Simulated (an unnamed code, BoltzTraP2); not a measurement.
# NaLiCl2 (invented, alpha-NaFeO2 type): deformation potentials from strained cells

Aim: how do the band edges of NaLiCl2 (invented, alpha-NaFeO2 type) move and split under small strains? The cell was relaxed beforehand at this level; its volume lies 3.4 % under that of the starting entry.

Method: DFT PBEsol, scalar-relativistic, plane waves, PAW, in the unnamed code.

**1. Starting point**

It takes space group R-3m (No. 166, trigonal). The conventional cell has a = 3.758 Å, b = 3.758 Å, c = 18.654 Å, α = 90.00°, β = 90.00°, γ = 120.00°. Nearest to Li lie 6 Cl at 2.59 Å. Nearest to Na lie 6 Cl at 2.75 Å. Cl has 3 Li at 2.59 Å and 3 Na at 2.75 Å nearest. Farther neighbours and most contacts between anions are not listed.

Structure file:

```cif
data_structure
_symmetry_space_group_name_H-M 'R-3m:H'
_symmetry_Int_Tables_number 166
_cell_length_a 3.7583
_cell_length_b 3.7583
_cell_length_c 18.6543
_cell_angle_alpha 90.000
_cell_angle_beta 90.000
_cell_angle_gamma 120.000
_cell_volume 228.19
loop_
_atom_site_label
_atom_site_type_symbol
_atom_site_symmetry_multiplicity
_atom_site_Wyckoff_symbol
_atom_site_fract_x
_atom_site_fract_y
_atom_site_fract_z
_atom_site_occupancy
Li1 Li 3 a 0.00000 0.00000 0.00000 1
Na1 Na 3 b 0.66667 0.33333 0.83333 1
Cl1 Cl 6 c 0.33333 0.66667 0.92426 1
```

**2. Tight relaxation**

The runs that follow take small differences, which need a base closer to rest than an ordinary relaxation gives.

File input.yaml:

```yaml
crystal:
  lattice:
    - [1.8791714404, 1.0849399707, 6.2180980697]
    - [-1.8791714404, 1.0849399707, 6.2180980697]
    - [0.0, -2.1698804401, 6.2180979827]
  atoms:
    - { symbol: Li, position: [1.0, 0.0, 0.0] }
    - { symbol: Na, position: [0.5, 0.5, 0.5] }
    - { symbol: Cl, position: [0.2575930208, 0.2575930208, 0.2575930208] }
    - { symbol: Cl, position: [0.7424069792, 0.7424069792, 0.7424069792] }
kpoints:
  mp_grid: { grid: [9, 9, 9] }
hamiltonian:
  xc: pbesol
scf:
  occupations: { method: fixed }
output:
  forces: true
  stress: true
  eigenvalues: true
relax:
  adjacent_minimum: "off"
  f_tol: 0.001
  max_steps: 60
  cell: { stress_tol: 0.01 }
```

Command:

```sh
dft run input.yaml --threads 2 --pin off --max-ram 5120MiB --backend cpu --events-out ev --progress --plain --runs-dir out
```

Numbers of over 12 decimals in the logs are rounded to 6 here.

The log of the run:

```text
[...]
cell:  # Å, volume = 76.0643 Å³
    - [1.879171, 1.084940, 6.218098]
    - [-1.879171, 1.084940, 6.218098]
    - [0.0, -2.169880, 6.218098]
  atoms:
    - { symbol: Li, position: [1.0, 5.551115123125783e-17, -5.551115123125783e-17] }
    - { symbol: Na, position: [0.500000, 0.500000, 0.500000] }
    - { symbol: Cl, position: [0.257593, 0.257593, 0.257593] }
    - { symbol: Cl, position: [0.742407, 0.742407, 0.7424069792] }
[key lines of the parts left out:]
SCF converged after 6 iterations
Free energy (F): -3807.704949 eV
Fermi energy:    1.604681 eV
P = ⅓ Tr σ = 0.0061 GPa (0.061 kbar)
```

The job ended after 5.4 s (2 threads of Arm Neoverse V2, shared host; peak memory 0.4 GiB; 11 s of CPU time).

Little changed from the start: no atom moved by 0.005 Å and no cell edge by 0.1 %.

This step gave:

```
free energy                         : -3807.7049 eV
pressure                            : 0.006097 GPa
energy per atom                     : -951.9262 eV
volume per atom                     : 19.02 Å³
VBM k                               : 0, 0, 0
CBM k                               : 0, 0, 0
gap on the ground-state mesh        : 5.467 eV
direct gap on the ground-state mesh : 5.467 eV
```

**3. Effective masses**

The curvature is taken from levels at small steps around each extremum, in 13 directions and at two step lengths.

input.yaml, the sections that differ from step 2:

```yaml
scf:
  occupations: { method: gaussian, width: 0.01 }
  n_extra_bands: 10
output:
  eigenvalues: true
  eigenstates:
    kpoints:
      - [0.0, 0.0, 0.0]
      - [0.002392635, -0.002392635, 0.0]
      - [0.001381388, 0.001381388, -0.002762778]
      - [0.007917128, 0.007917128, 0.007917128]
      - [0.002668638, -0.00071506, -0.001953579]
      - [0.00071506, -0.002668638, 0.001953579]
      - [0.007290104, 0.003906406, 0.005598255]
      - [-0.003906406, -0.007290104, -0.005598255]
      [... 151 more points cut here ...]
checkpoint:
  read: start.run
  write: ck
  compress: false
  write_wavefunctions: false
  write_every: 100000
# crystal, kpoints, hamiltonian: as in step 2
# relax: removed
```

The log of the run:

```text
Warning: checkpoint.read: basis.xc_grid differs: saved 2, current 1 (points along each axis for each point of the dense box; where the key is left out runs that use forces, runs that use the stress, dielectric runs by a finite field, finite-displacement phonons, runs of phonons.displacement_patterns under a GGA or a meta-GGA, phonons by method: dfpt, dielectric runs by the response, runs on support functions, runs on [...]
[...]
--- Band table (eV; the first three rows and the last of 85) ---
  k-point 0: bands = [... 9 lower, 1.3216, 1.5885, 1.6047, 1.6047, 7.0718, 8.3948, 11.4651, 11.4651, ... 6 higher]
  k-point 1: bands = [... 9 lower, 1.2517, 1.3001, 1.5559, 1.5564, 7.4566, 8.8055, 11.2721, 11.6793, ... 6 higher]
  k-point 2: bands = [... 9 lower, 0.6265, 1.0861, 1.4217, 1.4357, 8.3192, 9.5729, 11.0985, 11.5267, ... 6 higher]
  k-point 84: bands = [... 9 lower, 1.1504, 1.2948, 1.3635, 1.5071, 8.4274, 9.1704, 10.5645, 11.4475, ... 6 higher]
[key lines of the parts left out:]
SCF converged after 6 iterations
Free energy (F): -3807.704949 eV
Fermi energy:    4.338254 eV
```

It took 6.1 s on 2 threads; peak memory 0.39 GiB.

This step gave:

```
gap                             : 5.467 eV
least direct gap at the extrema : 5.467 eV
```

Principal masses from central differences at 0.008 and 0.03 1/Å; none where several bands meet, where no mass tensor could be fitted or where the gap at the point is too small for a parabola. Band extrema:

| band | point | k1 | k2 | k3 | valleys in the zone | degeneracy | E - E_VBM (eV) | direct gap there (eV) | m1 (m_e) | m2 (m_e) | m3 (m_e) | DOS mass of one valley (m_e) | conductivity mass (m_e) | non-parabolicity (1/eV) |
| --- | --- | --- | --- | --- | --- | --- | --- | --- | --- | --- | --- | --- | --- | --- |
| conduction | Γ | 0 | 0 | 0 | 1 | 1 | 5.467 | 5.467 | 0.407 | 0.432 | 0.433 | 0.424 | 0.424 | - |
| valence | Γ | 0 | 0 | 0 | 1 | 2 | 0 | 5.467 | - | - | - | - | - | - |
| valence | (0.02,0.04,0.04) | 0.024 | 0.0426 | 0.0426 | 6 | 1 | -1.00e-4 | 5.491 | 0.979 | 2.54 | 37.1 | 4.52 | 2.08 | - |

The refined gap is 5.467 eV, within a few meV of the value on the ground-state mesh.

**4. Strained cell: uniform, +0.5 %**

Uniform scaling of the cell gives the volume potentials and the stiffness against it.

The cell differs from the one that the last finished run ended in (a 6.586 → 6.619 Å, b 6.586 → 6.619 Å, c 6.586 → 6.619 Å).

File input.yaml:

```yaml
crystal:
  lattice:
    - [1.8885672976, 1.0903646706, 6.2491885601]
    - [-1.8885672976, 1.0903646706, 6.2491885601]
    - [0.0, -2.1807298423, 6.2491884726]
  atoms:
    - { symbol: Li, position: [1.0, 0.0, 0.0] }
    - { symbol: Na, position: [0.5, 0.5, 0.5] }
    - { symbol: Cl, position: [0.2575930208, 0.2575930208, 0.2575930208] }
    - { symbol: Cl, position: [0.7424069792, 0.7424069792, 0.7424069792] }
kpoints:
  mp_grid: { grid: [6, 6, 6] }
hamiltonian:
  xc: pbesol
scf:
  occupations: { method: gaussian, width: 0.01 }
  n_extra_bands: 8
output:
  forces: true
  stress: true
  eigenvalues: true
  eigenstates: { kpoints: [[0.0, 0.0, 0.0], [0.0, 0.0, 0.0]] }
  write_potential: true
  volumetric_format: npy
relax:
  adjacent_minimum: "off"
  f_tol: 0.002
  max_steps: 30
```

The log of the run:

```text
[...]
--- Relaxed structure (2 steps of the walk, 2 accepted, 0 SCFs on fresh bases) ---
  F+E_penalty+E_count = -3807.70333560 eV   max|allowed force component| = 1.479e-3 eV/Å
  atoms:
    - { symbol: Li, position: [1.0, 0.0, 5.551115123125783e-17] }
    - { symbol: Na, position: [0.5, 0.5, 0.500000] }
    - { symbol: Cl, position: [0.257516, 0.257516, 0.257516] }
    - { symbol: Cl, position: [0.742484, 0.742484, 0.742484] }
[key lines of the parts left out:]
SCF converged after 6 iterations
Free energy (F): -3807.703336 eV
Fermi energy:    4.180503 eV
P = ⅓ Tr σ = -0.4281 GPa (-4.281 kbar)
```

Wall time 2.8 s (2 threads); peak memory 0.36 GiB; 5.3 s of CPU time.

No atom moved by 0.005 Å in the relaxation.

From the run's Fermi level; bands 1 to 13 are filled. Levels at the listed points:

| k1 | k2 | k3 | band 11 (eV) | band 12 (eV) | band 13 (eV) | band 14 (eV) | band 15 (eV) | band 16 (eV) |
| --- | --- | --- | --- | --- | --- | --- | --- | --- |
| 0 | 0 | 0 | -2.718 | -2.7 | -2.7 | 2.7 | 4.073 | 7.146 |
| 0 | 0 | 0 | -2.718 | -2.7 | -2.7 | 2.7 | 4.073 | 7.146 |

The pressure is -0.43 GPa.

**5. Strained cell: uniform, -0.5 %**

The same strain reversed: the difference of the two runs gives the linear term.

The cell differs from the one that the last finished run ended in (a 6.619 → 6.553 Å, b 6.619 → 6.553 Å, c 6.619 → 6.553 Å).

Edit input.yaml of step 4 so:

```diff
@@ -2,5 +2,5 @@
   lattice:
-    - [1.8885672976, 1.0903646706, 6.2491885601]
-    - [-1.8885672976, 1.0903646706, 6.2491885601]
-    - [0.0, -2.1807298423, 6.2491884726]
+    - [1.8697755832, 1.0795152709, 6.1870075794]
+    - [-1.8697755832, 1.0795152709, 6.1870075794]
+    - [0.0, -2.1590310379, 6.1870074928]
   atoms:
```

The log of the run:

```text
[...]
Crystal: 4 atoms, lattice volume = 74.929 Å³
Basis set: ecut = 420 eV, 1455 PW (Γ), FFT grids on a1−a2, a2, −a2+a3, exchange–correlation on 50×90×50 points (8 copies of the dense FFT grid, shifted against one another)
Bands: 21, of which v1, the nominal top of the filled ones, is band 13 counted from 1 (12 counted from 0)
Symmetry: 12 space group operations
[...]
--- Relaxed structure (2 steps of the walk, 2 accepted, 0 SCFs on fresh bases) ---
  F+E_penalty+E_count = -3807.70318154 eV   max|allowed force component| = 1.116e-3 eV/Å
  atoms:
    - { symbol: Li, position: [1.0, 1.1102230246251565e-16, 5.551115123125783e-17] }
    - { symbol: Na, position: [0.500000, 0.500000, 0.500000] }
    - { symbol: Cl, position: [0.257660, 0.257660, 0.257660] }
    - { symbol: Cl, position: [0.742340, 0.742340, 0.742340] }
[key lines of the parts left out:]
SCF converged after 6 iterations
Free energy (F): -3807.703182 eV
Fermi energy:    4.500141 eV
P = ⅓ Tr σ = 0.4752 GPa (4.752 kbar)
```

Run time: 2.7 s. Hardware: 2 threads; peak memory 0.35 GiB.

Hardly anything moved in the relaxation; the energy changed by under 0.2 meV an atom.

From the run's Fermi level; bands 1 to 13 are filled. Levels at the listed points:

| k1 | k2 | k3 | band 11 (eV) | band 12 (eV) | band 13 (eV) | band 14 (eV) | band 15 (eV) | band 16 (eV) |
| --- | --- | --- | --- | --- | --- | --- | --- | --- |
| 0 | 0 | 0 | -2.783 | -2.768 | -2.768 | 2.768 | 4.039 | 7.106 |
| 0 | 0 | 0 | -2.783 | -2.768 | -2.768 | 2.768 | 4.039 | 7.106 |

The pressure is 0.48 GPa.

**6. Strained cell: along x, +0.5 %**

A stretch along x gives the potentials and stresses for that axis.

Edit input.yaml of step 5 so:

```diff
@@ -2,5 +2,5 @@
   lattice:
-    - [1.8697755832, 1.0795152709, 6.1870075794]
-    - [-1.8697755832, 1.0795152709, 6.1870075794]
-    - [0.0, -2.1590310379, 6.1870074928]
+    - [1.8885672976, 1.0849399707, 6.2180980697]
+    - [-1.8885672976, 1.0849399707, 6.2180980697]
+    - [0.0, -2.1698804401, 6.2180979827]
   atoms:
```

The log of the run:

```text
[...]
Crystal: 4 atoms, lattice volume = 76.445 Å³
Basis set: ecut = 420 eV, 1495 PW (Γ), FFT grids on a1−a2, a2, −a2+a3, exchange–correlation on 54×90×54 points (8 copies of the dense FFT grid, shifted against one another)
Bands: 21, of which v1, the nominal top of the filled ones, is band 13 counted from 1 (12 counted from 0)
Symmetry: 4 space group operations
[...]
--- Relaxed structure (3 steps of the walk, 3 accepted, 0 SCFs on fresh bases) ---
  F+E_penalty+E_count = -3807.70458700 eV   max|allowed force component| = 5.334e-4 eV/Å
  atoms:
    - { symbol: Li, position: [1.000000, -5.551115123125783e-17, 0.0] }
    - { symbol: Na, position: [0.5, 0.5, 0.500000] }
    - { symbol: Cl, position: [0.257054, 0.257054, 0.258599] }
    - { symbol: Cl, position: [0.742946, 0.742946, 0.741401] }
[key lines of the parts left out:]
SCF converged after 6 iterations
Free energy (F): -3807.704587 eV
Fermi energy:    4.288239 eV
P = ⅓ Tr σ = -0.1384 GPa (-1.384 kbar)
```

Run time: 7.2 s. Hardware: 2 threads; peak memory 0.39 GiB.

No atom moved by 0.005 Å in the relaxation.

From the run's Fermi level; bands 1 to 13 are filled. Levels at the listed points:

| k1 | k2 | k3 | band 11 (eV) | band 12 (eV) | band 13 (eV) | band 14 (eV) | band 15 (eV) | band 16 (eV) |
| --- | --- | --- | --- | --- | --- | --- | --- | --- |
| 0 | 0 | 0 | -2.739 | -2.734 | -2.721 | 2.721 | 4.05 | 7.088 |
| 0 | 0 | 0 | -2.739 | -2.734 | -2.721 | 2.721 | 4.05 | 7.088 |

**7. Strained cell: along x, -0.5 %**

The same strain reversed: the difference of the two runs gives the linear term.

Edit input.yaml of step 6 so:

```diff
@@ -2,4 +2,4 @@
   lattice:
-    - [1.8885672976, 1.0849399707, 6.2180980697]
-    - [-1.8885672976, 1.0849399707, 6.2180980697]
+    - [1.8697755832, 1.0849399707, 6.2180980697]
+    - [-1.8697755832, 1.0849399707, 6.2180980697]
     - [0.0, -2.1698804401, 6.2180979827]
```

The log of the run:

```text
[...]
Crystal: 4 atoms, lattice volume = 75.684 Å³
Basis set: ecut = 420 eV, 1475 PW (Γ), FFT grids on a1−a2, a2, −a2+a3, exchange–correlation on 50×90×54 points (8 copies of the dense FFT grid, shifted against one another)
Bands: 21, of which v1, the nominal top of the filled ones, is band 13 counted from 1 (12 counted from 0)
Symmetry: 4 space group operations
[...]
--- Relaxed structure (3 steps of the walk, 3 accepted, 0 SCFs on fresh bases) ---
  F+E_penalty+E_count = -3807.70455200 eV   max|allowed force component| = 1.272e-3 eV/Å
  atoms:
    - { symbol: Li, position: [1.0, 0.0, 5.551115123125783e-17] }
    - { symbol: Na, position: [0.5, 0.5, 0.5] }
    - { symbol: Cl, position: [0.258126, 0.258126, 0.256559] }
    - { symbol: Cl, position: [0.741874, 0.741874, 0.743441] }
[key lines of the parts left out:]
SCF converged after 6 iterations
Free energy (F): -3807.704552 eV
Fermi energy:    4.396078 eV
P = ⅓ Tr σ = 0.1576 GPa (1.576 kbar)
```

It took 7.3 s on 2 threads; peak memory 0.39 GiB; 14 s of CPU time.

No atom moved by 0.005 Å in the relaxation.

From the run's Fermi level; bands 1 to 13 are filled. Levels at the listed points:

| k1 | k2 | k3 | band 11 (eV) | band 12 (eV) | band 13 (eV) | band 14 (eV) | band 15 (eV) | band 16 (eV) |
| --- | --- | --- | --- | --- | --- | --- | --- | --- |
| 0 | 0 | 0 | -2.775 | -2.747 | -2.74 | 2.74 | 4.056 | 7.103 |
| 0 | 0 | 0 | -2.775 | -2.747 | -2.74 | 2.74 | 4.056 | 7.103 |

(Part 1 of 2 ends here.)

[Launcher and loader lines and one remark on files are left out of these logs.]

[Logs are printed without paths, hosts, clocks, repeated set-up lines and the standing remarks that a program may print on its own settings, such as how far it seeks lower states.]

[Hosts, paths, dates, database ids (printed as entryN), source tags and the programs' standing remarks are cut or masked in the printed files.]
